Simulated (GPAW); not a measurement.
**STM contrast on Mo2CO2 MXene monolayer**

Wanted: filled- and empty-state images of Mo2CO2 MXene monolayer, with its work function.

Method: GPAW, PAW setups; layer in a repeated cell with vacuum, relaxation of atoms and in-plane cell, in the first sound run; inputs show where later runs differ, in GPAW 26.7.0.

Report form: the programs' logs are mostly left out.

### 1. Starting point

The cell holds 5 atoms: 2 O, 2 Mo and 1 C. Cell: a = 3.025 Å, b = 3.025 Å, c = 22.519 Å, α = 90.0°, β = 90.0°, γ = 120.0°. Vacuum lies along c.

### 2. Relaxation

The atoms are relaxed first, since the surface dipole, and with it the work function, follows the positions of the outer layers.

run.py reads:

```python
import json
import numpy as np
from ase import Atoms
from ase.filters import FrechetCellFilter
from ase.optimize import BFGS
from gpaw import GPAW, PW

slab = Atoms(
    ['O', 'Mo', 'C', 'Mo', 'O'],
    positions=[
        [-0.00000, 1.74633, 9.00000],
        [1.51237, 0.87317, 10.06604],
        [0.00000, 0.00000, 11.25952],
        [-0.00000, 1.74633, 12.45300],
        [1.51237, 0.87317, 13.51904]],
    cell=[[3.02474, 0.0, 0.0], [-1.51237, 2.6195, 0.0], [0.0, 0.0, 22.519]],
    pbc=[True, True, True])

slab.calc = GPAW(mode=PW(600), xc='PBE', kpts={'size': (12, 12, 1), 'gamma': True},
                 occupations={'name': 'fermi-dirac', 'width': 0.05}, nbands='160%',
                 convergence={'density': 1e-05}, maxiter=200,
                 symmetry={'tolerance': 1e-3}, txt='slab.txt')
result = {}
# The in-plane cell is free; stress needs a cell that repeats along all three vectors
path = []
opt = BFGS(FrechetCellFilter(slab, mask=[1, 1, 0, 0, 0, 1]), maxstep=0.2)
opt.attach(lambda: path.append((slab.get_potential_energy(), slab.positions.tolist(), slab.get_forces().tolist())))
result['relaxed'] = bool(opt.run(fmax=0.02, steps=45))
result['path'] = path
result['cell'] = slab.cell.tolist()
print('in-plane lattice', slab.cell.cellpar().round(4)[[0, 1, 5]])
energy = slab.get_potential_energy()
fermi = slab.calc.get_fermi_level()
v = slab.calc.get_electrostatic_potential().mean((0, 1)) - fermi
n = slab.calc.get_pseudo_density().mean((0, 1))
L = slab.cell[2, 2]
z = np.arange(len(v)) * L / len(v)
low, high = slab.positions[:, 2].min(), slab.positions[:, 2].max()
below, above = np.interp([low - 6.8, high + 6.8], z, v)
slopes = [np.interp(x, z, np.gradient(v, z)) for x in (low - 6.8, high + 6.8)]
eps = np.array([[slab.calc.get_eigenvalues(k, s) for k in range(len(slab.calc.get_ibz_k_points()))]
                for s in range(slab.calc.get_number_of_spins())]) - fermi
top, bottom = eps[eps < 0].max(), eps[eps > 0].min()
dipole = slab.get_dipole_moment()[2]
print(f'energy {energy:.4f} eV, Fermi level {fermi:.4f} eV, dipole {dipole:.5f} e A')
print(f'potential 6.8 A off the faces, from the Fermi level: lower {below:.4f} eV, upper {above:.4f} eV')
print(f'slope of the potential there: lower {slopes[0]:.5f}, upper {slopes[1]:.5f} eV/A')
print(f'nearest levels on the mesh: {top:.4f} and {bottom:.4f} eV')
print('magnetic moment', round(slab.get_magnetic_moment(), 3))
result.update(energy=energy, fermi=fermi, dipole=dipole, below=below, above=above, slopes=slopes, edges=[top, bottom],
              z=z.tolist(), v=v.tolist(), n=n.tolist(), positions=slab.positions.tolist(),
              forces=slab.get_forces(apply_constraint=False).tolist(), moments=slab.get_magnetic_moments().tolist())
json.dump(result, open('result.json', 'w'))
```

On the command line:

```sh
OMP_NUM_THREADS=1 OPENBLAS_NUM_THREADS=1 python run.py
```

It took 15 min on 1 thread of Arm Neoverse V1, shared host; peak memory 0.44 GiB.

This run has no spin polarisation, although Mo can carry a moment.

This step gave:

- dipole along the normal: 6.31e-4 e·Å
- levels nearest the Fermi level on the mesh: -0.1317, 0.03175 eV from the Fermi level

Electrostatic potential energy of an electron (without an applied field's), less the Fermi level, planar mean against z:

| z (Å) | electrostatic potential energy of an electron (without an applied field's), less the Fermi level, planar mean (eV) |
| --- | --- |
| 0 | 6.35 |
| 1 | 6.36 |
| 2 | 6.36 |
| 3 | 6.36 |
| 4 | 6.36 |
| 5 | 6.36 |
| 6 | 6.36 |
| 7 | 6.34 |
| 8 | 5.74 |
| 9 | -10.7 |
| 10 | -24.1 |
| 11 | -12.0 |
| 12 | -17.9 |
| 13 | -10.9 |
| 14 | 1.91 |
| 15 | 6.24 |
| 16 | 6.35 |
| 17 | 6.35 |
| 18 | 6.35 |
| 19 | 6.35 |
| 20 | 6.35 |
| 21 | 6.35 |
| 22 | 6.35 |

The pseudo valence density, planar mean oscillates, so the rows of the table below give means over windows of 1.23 Å about each position, cut where the curve ends. Its maxima inside the range that stand out by 2 % of the span (Å: e/Å³): 9.0: 0.917, 10.2: 1.70, 12.3: 1.70, 13.5: 0.917. Its minima: 9.5: 0.732, 11.3: 0.661, 13.0: 0.732.

Pseudo valence density, planar mean against z; means over each step:

| z (Å) | pseudo valence density, planar mean (e/Å³) |
| --- | --- |
| 5.54 | 1.5e-5 |
| 6.77 | 0.00107 |
| 8.00 | 0.109 |
| 9.22 | 0.825 |
| 10.46 | 1.15 |
| 11.69 | 0.880 |
| 12.92 | 1.08 |
| 14.14 | 0.328 |
| 15.38 | 0.00437 |
| 16.61 | 5.5e-5 |

The relaxation lowered the energy of the cell by 0.205 eV (energies extrapolated to zero smearing; the optimiser's log prints free energies). The largest force left on a free atom is 0.0097 eV/Å.

### 3. Plane waves, PBE

The work function is the vacuum plateau of the electrostatic potential less the Fermi level; a dipole layer lets the two faces have plateaus of their own.

This step: GPAW, PAW setups; slab in vacuum (GPAW 26.7.0).

run.py reads:

```python
import json
import numpy as np
from ase import Atoms
from ase.dft.stm import STM
from gpaw import GPAW, PW

slab = Atoms(
    ['O', 'Mo', 'C', 'Mo', 'O'],
    positions=[
        [-0.00000, 1.77363, 9.00000],
        [1.53601, 0.88682, 10.12546],
        [-0.00000, 0.00000, 11.25008],
        [-0.00000, 1.77363, 12.37470],
        [1.53601, 0.88682, 13.50016]],
    cell=[[3.07202, 0.0, 0.0], [-1.53601, 2.66044, 0.0], [0.0, 0.0, 22.5002]],
    pbc=[True, True, False])

slab.calc = GPAW(mode=PW(500), xc='PBE', kpts={'size': (12, 12, 1), 'gamma': True},
                 occupations={'name': 'fermi-dirac', 'width': 0.05}, nbands='160%',
                 convergence={'density': 1e-05}, maxiter=200,
                 poissonsolver={'dipolelayer': 'xy'},
                 symmetry={'tolerance': 1e-3}, txt='slab.txt')
result = {}
energy = slab.get_potential_energy()
fermi = slab.calc.get_fermi_level()
v = slab.calc.get_electrostatic_potential().mean((0, 1)) - fermi
n = slab.calc.get_pseudo_density().mean((0, 1))
L = slab.cell[2, 2]
z = np.arange(len(v)) * L / len(v)
low, high = slab.positions[:, 2].min(), slab.positions[:, 2].max()
below, above = np.interp([low - 6.8, high + 6.8], z, v)
slopes = [np.interp(x, z, np.gradient(v, z)) for x in (low - 6.8, high + 6.8)]
eps = np.array([[slab.calc.get_eigenvalues(k, s) for k in range(len(slab.calc.get_ibz_k_points()))]
                for s in range(slab.calc.get_number_of_spins())]) - fermi
top, bottom = eps[eps < 0].max(), eps[eps > 0].min()
dipole = slab.get_dipole_moment()[2]
print(f'energy {energy:.4f} eV, Fermi level {fermi:.4f} eV, dipole {dipole:.5f} e A')
print(f'potential 6.8 A off the faces, from the Fermi level: lower {below:.4f} eV, upper {above:.4f} eV')
print(f'slope of the potential there: lower {slopes[0]:.5f}, upper {slopes[1]:.5f} eV/A')
print(f'nearest levels on the mesh: {top:.4f} and {bottom:.4f} eV')
print('magnetic moment', round(slab.get_magnetic_moment(), 3))
result.update(energy=energy, fermi=fermi, dipole=dipole, below=below, above=above, slopes=slopes, edges=[top, bottom],
              z=z.tolist(), v=v.tolist(), n=n.tolist(), positions=slab.positions.tolist(),
              forces=slab.get_forces(apply_constraint=False).tolist(), moments=slab.get_magnetic_moments().tolist())

# Images need the states of the whole zone, up to time reversal
slab.calc = slab.calc.fixed_density(symmetry={'point_group': False}, txt='states.txt', nbands='220%',
                                    convergence={'bands': 'CBM+0.8'})
stm = STM(slab)
result['stm'] = []
for bias in [-0.5, 0.5]:
    height = high + 3.5
    current = stm.get_averaged_current(bias, height)
    x, y, h = stm.scan(bias, current)
    i, f = divmod(height / L * stm.ldos.shape[2], 1)
    I = abs((1 - f) * stm.ldos[:, :, int(i)] + f * stm.ldos[:, :, int(i) + 1])
    print(f'bias {bias} V: mean current at 3.5 A {current:.4e}, corrugation {np.ptp(h):.4f} A')
    result['stm'].append(dict(bias=bias, current=current, h=(h - high).tolist(), I=I.tolist()))
json.dump(result, open('result.json', 'w'))
```

It took 4.1 min on 1 thread; peak memory 0.66 GiB.

This step gave:

```
dipole along the normal                    : -5.43e-4 e·Å
levels nearest the Fermi level on the mesh : -0.1321, 0.03194 eV from the Fermi level
upper work function                        : 6.357 eV
lower work function                        : 6.344 eV
corrugation -0.5                           : 0.3442 Å
corrugation 0.5                            : 0.1521 Å
```

Table of electrostatic potential energy of an electron (without an applied field's), less the Fermi level, planar mean by z:

| z (Å) | electrostatic potential energy of an electron (without an applied field's), less the Fermi level, planar mean (eV) |
| --- | --- |
| 0 | 6.35 |
| 1 | 6.34 |
| 2 | 6.34 |
| 3 | 6.34 |
| 4 | 6.34 |
| 5 | 6.34 |
| 6 | 6.34 |
| 7 | 6.32 |
| 8 | 5.69 |
| 9 | -11.0 |
| 10 | -24.3 |
| 11 | -12.2 |
| 12 | -18.2 |
| 13 | -10.8 |
| 14 | 2.04 |
| 15 | 6.25 |
| 16 | 6.35 |
| 17 | 6.35 |
| 18 | 6.36 |
| 19 | 6.36 |
| 20 | 6.36 |
| 21 | 6.36 |
| 22 | 6.36 |

The pseudo valence density, planar mean oscillates, so the rows of the table below give means over windows of 1.13 Å about each position, cut where the curve ends. Its maxima inside the range that stand out by 2 % of the span (Å: e/Å³): 9.0: 0.928, 10.1: 1.74, 12.4: 1.74, 13.5: 0.928. Its minima: 9.6: 0.753, 11.3: 0.661, 12.9: 0.753.

Pseudo valence density, planar mean against z; means over each step:

z (Å), pseudo valence density, planar mean (e/Å³) and a bar:
```
     6.21       0.00 
     7.34       0.01 
     8.47       0.40 ###########
     9.60       1.07 ##############################
    10.73       0.94 ##########################
    11.86       1.02 #############################
    12.99       1.00 ############################
    14.12       0.33 #########
    15.25       0.01 
    16.38       0.00
```

Tip height over the top atom over a1 and a2. Sample bias -0.5 V, constant current at the mean current 3.5 Å over the top atom.

Ten even steps from '0' (3.40 Å) to '9' (3.74 Å):
```
0002223553222000
1023222322232012
2233211112332233
2222111112222353
2221111112223553
2321111123245554
5531111355544445
5521112555433345
5322223554344345
2223222543696345
2233224434994344
2222235434643453
2002355433334553
1013555444445553
0023334555543332
0012222555222210
```
Columns: a1 from 0 to 0.938; rows upwards: a2 from 0 to 0.938.

Local density of states summed over the bias window over a1 and a2. Sample bias -0.5 V, constant height 3.5 Å over the top atom.

Ten even steps from '0' (3.17 × 1e-7 arbitrary) to '9' (5.22 × 1e-7 arbitrary):
```
0024445665444200
2246545554564223
4466322223664466
4453111113544676
4442111124445775
5552111255567876
7652112567788887
7652125678876788
7543345787777778
5456545787898787
4466446877997786
4444457867876875
4224678877778876
2026777887887776
0036656788765663
0024445777544420
```
Columns: a1 from 0 to 0.938; rows upwards: a2 from 0 to 0.938.

Tip height over the top atom over a1 and a2. Sample bias 0.5 V, constant current at the mean current 3.5 Å over the top atom.

Ten even steps from '0' (3.44 Å) to '9' (3.60 Å):
```
0002235885322000
0023444544432000
2235422224532233
2244112114422686
1342122124313993
3542222245338983
8852112588556655
9842124897554557
8544445875555557
3345433555696555
1233213555995553
2222238645654683
2002699655556996
0003898555558983
0003633577533630
0002213898312200
```
Columns: a1 from 0 to 0.938; rows upwards: a2 from 0 to 0.938.

Local density of states summed over the bias window over a1 and a2. Sample bias 0.5 V, constant height 3.5 Å over the top atom.

Ten even steps from '_' (4.18 × 1e-7 arbitrary) to '@' (6.33 × 1e-7 arbitrary):
```
__::--====++##%%%%##++====--::__
----==**%%##########%%**==----::
++==**@@##==++++==##@@**==++****
====%%##--::==::--##%%====##@@##
==++##==::====::==##++==**@@@@**
**####++======++####****%%@@%%**
%%%%##++::::++##%%%%##%%%%%%%%##
@@%%##==--==##%%@@%%%%%%##%%%%%%
%%############%%%%%%%%####%%%%%%
**++%%@@%%++**##%%%%%%##%%%%%%##
====****====**%%%%########%%%%**
==========**%%%%####%%####%%%%**
++----++##@@@@%%%%%%%%%%%%@@@@##
--::--**@@@@%%%%%%%%%%%%%%@@@@**
____::**##****##%%%%##****##**::
____--++====**%%@@%%**====++--__
```
Columns: a1 from 0 to 0.938; rows upwards: a2 from 0 to 0.938.

The potential is flat to 8.4e-4 eV/Å where it is read, so the vacuum is wide enough.

### 4. A changed run

One more run, with changed settings.

Edit run.py of step 3 so:

```diff
@@ -3,4 +3,4 @@
 from ase import Atoms
-from ase.dft.stm import STM
 from gpaw import GPAW, PW
+from gpaw.external import ConstantElectricField
 
@@ -15,3 +15,3 @@
     cell=[[3.07202, 0.0, 0.0], [-1.53601, 2.66044, 0.0], [0.0, 0.0, 22.5002]],
-    pbc=[True, True, False])
+    pbc=[True, True, True])
 
@@ -19,4 +19,4 @@
                  occupations={'name': 'fermi-dirac', 'width': 0.05}, nbands='160%',
-                 convergence={'density': 1e-05}, maxiter=200,
-                 poissonsolver={'dipolelayer': 'xy'},
+                 convergence={'density': 1e-05}, maxiter=75,
+                 external=ConstantElectricField(0.1, [0, 0, 1]),
                  symmetry={'tolerance': 1e-3}, txt='slab.txt')
@@ -44,16 +44,2 @@
               forces=slab.get_forces(apply_constraint=False).tolist(), moments=slab.get_magnetic_moments().tolist())
-
-# Images need the states of the whole zone, up to time reversal
-slab.calc = slab.calc.fixed_density(symmetry={'point_group': False}, txt='states.txt', nbands='220%',
-                                    convergence={'bands': 'CBM+0.8'})
-stm = STM(slab)
-result['stm'] = []
-for bias in [-0.5, 0.5]:
-    height = high + 3.5
-    current = stm.get_averaged_current(bias, height)
-    x, y, h = stm.scan(bias, current)
-    i, f = divmod(height / L * stm.ldos.shape[2], 1)
-    I = abs((1 - f) * stm.ldos[:, :, int(i)] + f * stm.ldos[:, :, int(i) + 1])
-    print(f'bias {bias} V: mean current at 3.5 A {current:.4e}, corrugation {np.ptp(h):.4f} A')
-    result['stm'].append(dict(bias=bias, current=current, h=(h - high).tolist(), I=I.tolist()))
 json.dump(result, open('result.json', 'w'))
```

Elapsed: 3.6 min, on 1 thread; peak memory 0.54 GiB.

The run finished. A setting was moved off its sound value on purpose, so it serves as a test and not as the result.

The fault put into the input: a field without a dipole layer in a repeating cell (field = 0.1, dipole = false and pbc_z = true).

The two runs compared:

| quantity | this run | sound run | difference |
| --- | --- | --- | --- |
| dipole along the normal (e·Å) | 0.032990 | -5.431e-4 | 0.0335 |

One result that differs is the dipole along the normal, 0.0330 e·Å against -5.4e-4 e·Å.

### 5. What came out

```yaml
work_function_upper_and_lower_face: 6.357 and 6.344 eV
dipole_along_the_normal: -5.4e-4 e Å
corrugation_at_minus_0p5_v: 0.344 Å as printed, 0.16 Å or less without short-wave noise
corrugation_at_0p5_v: 0.152 Å as printed, 0.11 Å or less without short-wave noise
```

In words: At -0.5 V and 0.5 V GPAW's map carries short-wave noise, which can't be real at this height: without waves under 1.5 Å it spans 0.16 Å against 0.34 Å printed and 0.11 Å against 0.15 Å printed. The reading below uses the filtered value, which may still be too high. The corrugation at constant current is largest at -0.5 V, where the tip height varies by 0.16 Å over the cell. Negative sample bias images filled states, positive bias empty ones. The images are of Tersoff-Hamann type: an s-wave tip, no tip-sample forces, heights closer than in a microscope. The small printed dipole stands for a step of 12 meV from the lower to the upper face, and the probes find 13 meV; values this small are near the numerical noise of both. The layer's cell and atoms come from the relaxation; spin-orbit coupling and temperature are left out.

[Logs are printed without paths, hosts, clocks, repeated set-up lines and the standing remarks that a program may print on its own settings, such as how far it seeks lower states.]

[Hosts, paths, dates, database ids (printed as entryN), source tags and the programs' standing remarks are cut or masked in the printed files.]
